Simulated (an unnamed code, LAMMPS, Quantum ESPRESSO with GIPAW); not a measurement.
# Si15H4O28: from melt to NMR spectrum, part 3 of 3

LAMMPS, the unnamed code and Quantum ESPRESSO with GIPAW; PBE.

So far. Step 3 (Electric field gradients): Electrostatic potential energy in the bc plane at fractional x = 0.702, with atoms of Si and H and O within 0.2 Å of it. With pseudopotentials it is smooth inside the atoms' cores, unlike the true potential.

## 5. GIPAW: job nmr

Level of this step: DFT, PBE, plane-wave PAW (pslibrary 1.0.0 recipes), scalar-relativistic, GIPAW shieldings (Quantum ESPRESSO with GIPAW).

Linear response to a magnetic field of long wavelength gives the induced current, and from it the shielding tensor of every atom at once.

The input, nmr.in:

```
&inputgipaw
  job = 'nmr'
  prefix = 'x'
  tmp_dir = './tmp/'
  restart_mode = 'from_scratch'
  verbosity = 'low'
  q_gipaw = 0.01
  spline_ps = .true.
  conv_threshold = 1.0d-12
  use_nmr_macroscopic_shape = .false.
  pawproj(1) = .true.
  pawproj(2) = .true.
  pawproj(3) = .true.
/
```

Run with:

```bash
$ mpirun -np 5 gipaw.x -in nmr.in > nmr.out
```

Output:

```text
[banner, memory and clock lines left out]
[a note of our patched build left out]

     Parallelizing q-star over 1 images

     IMPORTANT: XC functional enforced from input :
     Exchange-correlation= PBE
                           (   1   4   3   4   0   0   0)
     Any further DFT definition will be discarded
     Please, verify this is what you really want

     Check: negative core charge=   -0.000003
[...]
projs nearly linearly dependent: l=0  n1,n2= 1, 2  s=  0.99968852
[...]
alpha_pv=     38.3849 eV

     spline_ps is .false., expect some extrapolation errors

     q-space interpolation up to    60.00 Rydberg

     GIPAW job: nmr
     NMR macroscopic correction: no
[...]
Computing the magnetic susceptibility     isolve=0    ethr=  0.1000E-11
     Starting from scratch
     k-point #    1 of     1      pool #  1

     End of magnetic susceptibility calculation

     f-sum rule (1st term):
          -219.2261         -0.0020         -0.0029
            -0.0050       -219.2053          0.0165
            -0.0052          0.0156       -219.1900

     f-sum rule (2nd term):
            -4.8662          0.0310          0.0037
             0.0308         -4.8441          0.0021
             0.0039          0.0020         -4.8552

     f-sum rule (should be  -224.0588):
          -224.0923          0.0290          0.0008
             0.0258       -224.0494          0.0185
            -0.0013          0.0177       -224.0452

[... susceptibilities left out ...]
     Contributions to the NMR chemical shifts: -------------------------------

     Macroscopic shape contribution in ppm:                    0.00
             0.0000          0.0000          0.0000
             0.0000          0.0000          0.0000
             0.0000          0.0000          0.0000

     Core contribution in ppm:

     Atom  1  Si  pos: (  0.551299  0.201075  0.575625)  core sigma:         837.79
     Atom  2  Si  pos: (  0.072492  0.216438  0.380969)  core sigma:         837.79
     Atom  3  Si  pos: (  0.641871  0.013238  0.824230)  core sigma:         837.79
     Atom  4  Si  pos: (  0.234107  0.270665  0.682431)  core sigma:         837.79
     Atom  5  Si  pos: (  0.727542  0.151609  0.149940)  core sigma:         837.79
[...]
Atom 15  Si  pos: (  0.161753  0.567948  0.829691)  core sigma:         837.79
     Atom 16  H   pos: (  0.074006  0.528986  0.419857)  core sigma:           0.00
     Atom 17  H   pos: (  0.355634  0.343734  0.065571)  core sigma:           0.00
     Atom 18  H   pos: (  0.545826  0.623143  0.719278)  core sigma:           0.00
     Atom 19  H   pos: (  0.714781  0.843746  0.499543)  core sigma:           0.00
     Atom 20  O   pos: (  0.878796  0.154991  0.057292)  core sigma:         271.07
     Atom 21  O   pos: (  0.985019  0.747356  0.312240)  core sigma:         271.07
     Atom 22  O   pos: (  0.714203  0.310184  0.230378)  core sigma:         271.07
     Atom 23  O   pos: (  0.343550  0.536885  0.267530)  core sigma:         271.07
     Atom 24  O   pos: (  0.409489  0.261986  0.661457)  core sigma:         271.07
[...]
Atom 47  O   pos: (  0.906006  0.284862  0.452537)  core sigma:         271.07

     Bare contribution in ppm:

     Atom  1  Si  pos: (  0.551299  0.201075  0.575625)  bare sigma:         -25.56
[...]
Atom  2  Si  pos: (  0.072492  0.216438  0.380969)  bare sigma:         -24.80
[...]
Atom  3  Si  pos: (  0.641871  0.013238  0.824230)  bare sigma:         -25.70
[...]
Atom  4  Si  pos: (  0.234107  0.270665  0.682431)  bare sigma:         -25.04
[...]
Atom  5  Si  pos: (  0.727542  0.151609  0.149940)  bare sigma:         -25.52
[...]
Atom 15  Si  pos: (  0.161753  0.567948  0.829691)  bare sigma:         -25.59
[...]
Atom 23  O   pos: (  0.343550  0.536885  0.267530)  Total sigma:         186.89
[...]
O      23    anisotropy:     53.49    eta:    0.7173
[...]
Atom 24  O   pos: (  0.409489  0.261986  0.661457)  Total sigma:         213.52
[...]
O      24    anisotropy:     88.21    eta:    0.0418
[...]
Atom 25  O   pos: (  0.770895  0.835362  0.820696)  Total sigma:         199.70
[...]
O      25    anisotropy:     80.11    eta:    0.1326
[...]
Atom 26  O   pos: (  0.509777  0.077378  0.452357)  Total sigma:         181.20
[...]
O      26    anisotropy:     41.60    eta:    0.8415
[...]
Atom 27  O   pos: (  0.628904  0.343127  0.503134)  Total sigma:         203.19
[...]
O      27    anisotropy:     71.76    eta:    0.1632
[...]
Atom 28  O   pos: (  0.913671  0.721537  0.595279)  Total sigma:         192.60
[...]
O      28    anisotropy:     66.01    eta:    0.1571
[...]
Atom 29  O   pos: (  1.036126  0.921694  0.767986)  Total sigma:         193.82
[...]
O      29    anisotropy:     48.29    eta:    0.2851
[...]
Atom 30  O   pos: (  0.154607  0.215339  0.536159)  Total sigma:         219.20
[...]
O      30    anisotropy:     89.64    eta:    0.0185
[...]
Atom 31  O   pos: (  0.667323  0.126534  0.689656)  Total sigma:         194.32
[...]
O      31    anisotropy:     68.47    eta:    0.1403
[...]
Atom 32  O   pos: (  0.179422  0.435989  0.712715)  Total sigma:         205.83
[...]
O      32    anisotropy:     82.03    eta:    0.1062
[...]
Atom 33  O   pos: (  0.284738  0.689663  0.787716)  Total sigma:         184.61
[...]
O      33    anisotropy:     57.80    eta:    0.5670
[...]
Atom 34  O   pos: (  0.162306  0.309376  0.259950)  Total sigma:         203.59
[...]
O      34    anisotropy:     85.66    eta:    0.2351
[...]
Atom 35  O   pos: (  0.644399  0.110501  0.973834)  Total sigma:         197.80
[...]
O      35    anisotropy:     66.19    eta:    0.2850
[...]
Atom 36  O   pos: (  0.057241  0.049531  0.330159)  Total sigma:         214.62
[...]
O      36    anisotropy:     86.24    eta:    0.0650
[...]
Atom 37  O   pos: (  0.491648  0.889939  0.791096)  Total sigma:         183.70
[...]
O      37    anisotropy:     51.15    eta:    0.3739
[...]
Atom 38  O   pos: (  0.447715  0.687855  0.050286)  Total sigma:         185.24
[...]
O      38    anisotropy:     86.82    eta:    0.3796
[...]
Atom 39  O   pos: (  0.192811  0.171360  0.823914)  Total sigma:         213.62
[...]
O      39    anisotropy:     74.87    eta:    0.0633
[...]
Atom 40  O   pos: (  0.135928  0.517920  0.059350)  Total sigma:         185.17
[...]
O      40    anisotropy:     60.32    eta:    0.3628
[...]
Atom 41  O   pos: (  0.726009  0.018573  0.268391)  Total sigma:         181.36
[...]
O      41    anisotropy:     69.75    eta:    0.1904
[...]
Atom 42  O   pos: (  0.535155  0.761285  0.316052)  Total sigma:         206.29
[...]
O      42    anisotropy:     90.38    eta:    0.2990
[...]
Atom 43  O   pos: (  0.803098  0.543911  0.389107)  Total sigma:         197.00
[...]
O      43    anisotropy:     43.99    eta:    0.0719
[...]
Atom 44  O   pos: (  0.998046  0.649028  0.863696)  Total sigma:         209.68
[...]
O      44    anisotropy:     68.16    eta:    0.2531
[...]
Atom 45  O   pos: (  0.092196  0.906590  0.047144)  Total sigma:         205.40
[...]
O      45    anisotropy:     69.41    eta:    0.1341
[...]
Atom 46  O   pos: (  0.268510  0.815935  0.249146)  Total sigma:         201.07
[...]
O      46    anisotropy:     82.88    eta:    0.1489
[...]
Atom 47  O   pos: (  0.906006  0.284862  0.452537)  Total sigma:         201.94
[...]
O      47    anisotropy:     74.37    eta:    0.1113
[...]
```

This build of gipaw.x prints that it isn't audited and that its numbers are no references by themselves.

The f-sum rule, a check on cutoff and mesh, is missed by at most 0.034 electrons on its diagonal, or 7.1e-4 an atom. Its off-diagonal terms don't vanish on a single k-point.

## 6. NMR parameters atom by atom

A spectrum shows classes of sites and no single atoms, so each atom is labelled by its neighbours.

Reference lines, from the same functional and files: 17O: δ = (263.5 − σ) / 1.182, zero at liquid water, fitted to 7 measured sites in Al2O3, Li2SO4·H2O, MgO, Na2Si2O5 and SiO2, with a scatter of 5.0 ppm (standard error over the points kept). Those crystals were relaxed in atoms and cell by the unnamed code on the PAW set used for this model (soft_1). The σ that goes into the line is σ_iso plus the shape term of a spherical sample, 6.5 ppm here. No line is used for 1H: its fit to 5 measured sites scatters by 1.0 ppm, over our bar.

The shieldings hold no macroscopic shape term. Neighbours count within bond cut-offs, each next neighbour once, also across a shared edge; Qn counts bridges to any network cation, and angles are those at anions between two network cations; modifiers count anions within a fixed reach (Li 2.6, Na and Ca 3.0, Sr 3.2, Ba 3.4, K 3.45 Å to O), and bonds to H stay out of an anion's mean; (×n) marks like atoms. Qn is a tetrahedron with n bridging anions; a number in brackets is a coordination number. C_Q is for 2H and 17O.

```tsv
atom	surroundings	further	mean bond (Å)	bridge angle (°)	σ_iso (ppm)	span (ppm)	δ_iso (ppm)	C_Q (MHz)	η_Q
Si1	Q4	next 4 Si	1.633	136	425.3	22.5	-	-	-
Si2	Q4	next 4 Si	1.614	159	447.9	14.8	-	-	-
Si3	Q4	next 4 Si	1.636	132	419.8	23.5	-	-	-
Si4	Q4	next 4 Si	1.620	149	439.5	8.8	-	-	-
Si5	Q4	next 4 Si	1.632	138	426.3	23.9	-	-	-
Si6	HSiO3	next 3 Si	1.634	144	405.4	34.5	-	-	-
Si7	Q4	next 4 Si	1.629	138	427.1	39.8	-	-	-
Si8	Q4	next 4 Si	1.615	148	436.7	9.1	-	-	-
Si9	Q4	next 4 Si	1.627	142	430.7	34.4	-	-	-
Si10	HSiO3	next 3 Si	1.644	146	403.7	26.0	-	-	-
Si11	Q4	next 4 Si	1.624	141	430.8	25.2	-	-	-
Si12	HSiO3	next 3 Si	1.636	136	397.1	14.5	-	-	-
Si13	Q4	next 4 Si	1.632	142	431.6	14.8	-	-	-
Si14	HSiO3	next 3 Si	1.644	138	397.3	8.8	-	-	-
Si15	Q4	next 4 Si	1.633	140	430.0	24.3	-	-	-
H16	H on Si	-	-	-	18.72	4.8	-	0.098	0.01
H17	H on Si	-	-	-	19.04	5.1	-	0.095	0.02
H18	H on Si	-	-	-	19.34	6.0	-	0.095	0.01
H19	H on Si	-	-	-	18.80	8.0	-	0.100	0.04
O20	bridging Si-O-Si	-	1.627	150	202.5	-	46.1	-6.18	0.09
O21	bridging Si-O-Si	-	1.624	140	196.1	-	51.5	-5.86	0.29
O22	bridging Si-O-Si	-	1.637	133	207.6	-	41.8	-6.01	0.37
O23	bridging Si-O-Si	-	1.648	125	186.9	-	59.3	-5.49	0.46
O24	bridging Si-O-Si	-	1.620	151	213.5	-	36.8	-6.38	0.18
O25	bridging Si-O-Si	-	1.642	145	199.7	-	48.5	-6.41	0.19
O26	bridging Si-O-Si	-	1.652	127	181.2	-	64.1	-5.50	0.39
O27	bridging Si-O-Si	-	1.625	136	203.2	-	45.5	-5.71	0.36
O28	bridging Si-O-Si	-	1.624	160	192.6	-	54.5	-6.50	0.08
O29	bridging Si-O-Si	-	1.632	127	193.8	-	53.4	-5.31	0.53
O30	bridging Si-O-Si	-	1.609	161	219.2	-	32.0	-6.58	0.04
O31	bridging Si-O-Si	-	1.635	131	194.3	-	53.0	-5.66	0.44
O32	bridging Si-O-Si	-	1.622	147	205.8	-	43.3	-6.11	0.18
O33	bridging Si-O-Si	-	1.632	137	184.6	-	61.2	-5.73	0.38
O34	bridging Si-O-Si	-	1.623	170	203.6	-	45.2	-6.61	0.01
O35	bridging Si-O-Si	-	1.635	129	197.8	-	50.1	-5.64	0.49
O36	bridging Si-O-Si	-	1.604	154	214.6	-	35.8	-6.16	0.11
O37	bridging Si-O-Si	-	1.639	125	183.7	-	62.0	-5.09	0.42
O38	bridging Si-O-Si	-	1.632	146	185.2	-	60.7	-5.82	0.17
O39	bridging Si-O-Si	-	1.623	139	213.6	-	36.7	-5.93	0.32
O40	bridging Si-O-Si	-	1.646	142	185.2	-	60.8	-6.13	0.18
O41	bridging Si-O-Si	-	1.638	140	181.4	-	64.0	-5.86	0.24
O42	bridging Si-O-Si	-	1.626	149	206.3	-	42.9	-6.28	0.15
O43	bridging Si-O-Si	-	1.634	132	197.0	-	50.7	-5.72	0.24
O44	bridging Si-O-Si	-	1.641	134	209.7	-	40.0	-6.30	0.34
O45	bridging Si-O-Si	-	1.619	147	205.4	-	43.6	-6.14	0.09
O46	bridging Si-O-Si	-	1.617	149	201.1	-	47.3	-5.94	0.14
O47	bridging Si-O-Si	-	1.623	151	201.9	-	46.6	-6.19	0.17
```

Gathered by surroundings (P_Q = |C_Q| (1 + η²/3)^½):

```tsv
nucleus	surroundings	atoms	scale	mean (ppm)	range (ppm)	mean P_Q (MHz)
29Si	HSiO3	4	σ_iso	400.9	397.1 to 405.4	-
29Si	Q4	11	σ_iso	431.4	419.8 to 447.9	-
1H	H on Si	4	σ_iso	18.97	18.72 to 19.34	-
17O	bridging Si-O-Si	28	δ_iso	49.2	32.0 to 64.1	6.05
```

Simulated spectrum: 17O fast MAS, 14.1 T (81.4 MHz), central transition to second order, lines broadened by 12 ppm; rigid lattice, with dipolar and J couplings and satellite transitions left out.

δ (ppm), intensity and a bar:
```
    113.6       0.00 
    106.9       0.00 
    100.2       0.00 
     93.6       0.00 
     86.9       0.00 
     80.3       0.01 
     73.6       0.01 
     67.0       0.03 #
     60.3       0.08 ##
     53.6       0.22 #######
     47.0       0.40 ############
     40.3       0.60 ##################
     33.7       0.84 #########################
     27.0       0.99 ##############################
     24.2       1.00 ##############################
     20.3       0.99 ##############################
     13.7       0.90 ###########################
      7.0       0.76 #######################
      0.4       0.67 ####################
     -6.3       0.58 #################
    -13.0       0.42 #############
    -19.6       0.26 ########
    -26.3       0.16 #####
    -32.9       0.09 ###
    -39.6       0.06 ##
    -46.3       0.03 #
    -52.9       0.02 #
    -59.6       0.01 
    -66.2       0.00 
    -72.9       0.00 
    -79.6       0.00 
    -86.2       0.00 
    -92.9       0.00 
    -99.5       0.00 
   -106.2       0.00 
   -112.8       0.00 
   -119.0       0.00
```

Well-separated maxima, weaker and overlapping ones left out (ppm: height): 24.2: 1.00.

## 7. A bad input

nmr.in: that of step 5 with these lines changed.

```diff
@@ -1,3 +1,3 @@
 &inputgipaw
-  job = 'nmr'
+  job = 'magres'
   prefix = 'x'
```

Output:

```text
[banner, memory and clock lines left out]
[a note of our patched build left out]

     Parallelizing q-star over 1 images

     IMPORTANT: XC functional enforced from input :
     Exchange-correlation= PBE
                           (   1   4   3   4   0   0   0)
     Any further DFT definition will be discarded
     Please, verify this is what you really want

     Check: negative core charge=   -0.000003
[...]
projs nearly linearly dependent: l=0  n1,n2= 1, 2  s=  0.99968852
[...]
alpha_pv=     38.3849 eV

     spline_ps is .false., expect some extrapolation errors

     q-space interpolation up to    60.00 Rydberg

     GIPAW job: magres

     Error in routine gipaw_main:
     wrong or undefined job in input

     stopping ...
```

The program stopped with an error message. The fault: an unknown job.

## 8. Summary of results

- non-bridging anions (with OH) per network cation: 0.00
- 29Si, HSiO3: 4 atoms, mean σ_iso 400.9 ppm
- 29Si in Q4: 11 atoms, mean σ_iso 431.4 ppm
- 1H, H on Si: 4 atoms, mean σ_iso 18.97 ppm
- 17O, bridging Si-O-Si: 28 atoms, mean δ_iso 49.2 ppm, mean P_Q 6.05 MHz

What this shows: The 47 atoms fall into 4 classes of surroundings; 29Si covers σ_iso 397.1 to 447.9 ppm over HSiO3 and Q4. Over the 11 sites of class Q4, σ_iso rises with the mean bridging angle, by 1.0 ppm for each degree (correlation +0.99). The cell shrank by 0.5 % in volume. The shares of structural units belong to this one small cell, cooled at 100 K/ps, and are not those of a real glass. The Si-H groups were made from Si-F groups after the quench, so their surroundings are those of a fluorinated melt. In tests on four oxide crystals this set-up gave field gradients 4 to 9 % above those of a second PAW code at oxygen, and 6 % below at Al in corundum. Shieldings of H without the shape term lie 6.5 ppm below those of a spherical sample. Hydrogen's values are less sure: it is a fixed classical nucleus here, and the bulk susceptibility matters on its narrow scale. The response used a single k-point, (¼, ¼, ¼). In tests on three oxide cells of about 25 atoms that left errors of 1 to 3.5 ppm on Si and Al, under 1 ppm on B, Li and H and 5 to 12 ppm on O (r.m.s., against a shifted 2×2×2 mesh); other nuclei were not tested. Spans missed by up to 10 ppm on Si and Al and by tens of ppm on O, so none are given for anions.

[Banner, clock, file and message-heading lines were taken out of the pw.x and gipaw.x logs.]

[Logs are printed without paths, hosts, clocks, repeated set-up lines and the standing remarks that a program may print on its own settings, such as how far it seeks lower states.]

[Hosts, paths, dates, database ids (printed as entryN), source tags and the programs' standing remarks are cut or masked in the printed files.]

[Where a shifted k mesh is named, it is that of the shielding runs; field gradients and relaxations by the unnamed code can have run on the unshifted mesh.]

[This study's Quantum ESPRESSO runs used a patched development version (8.0dev).]
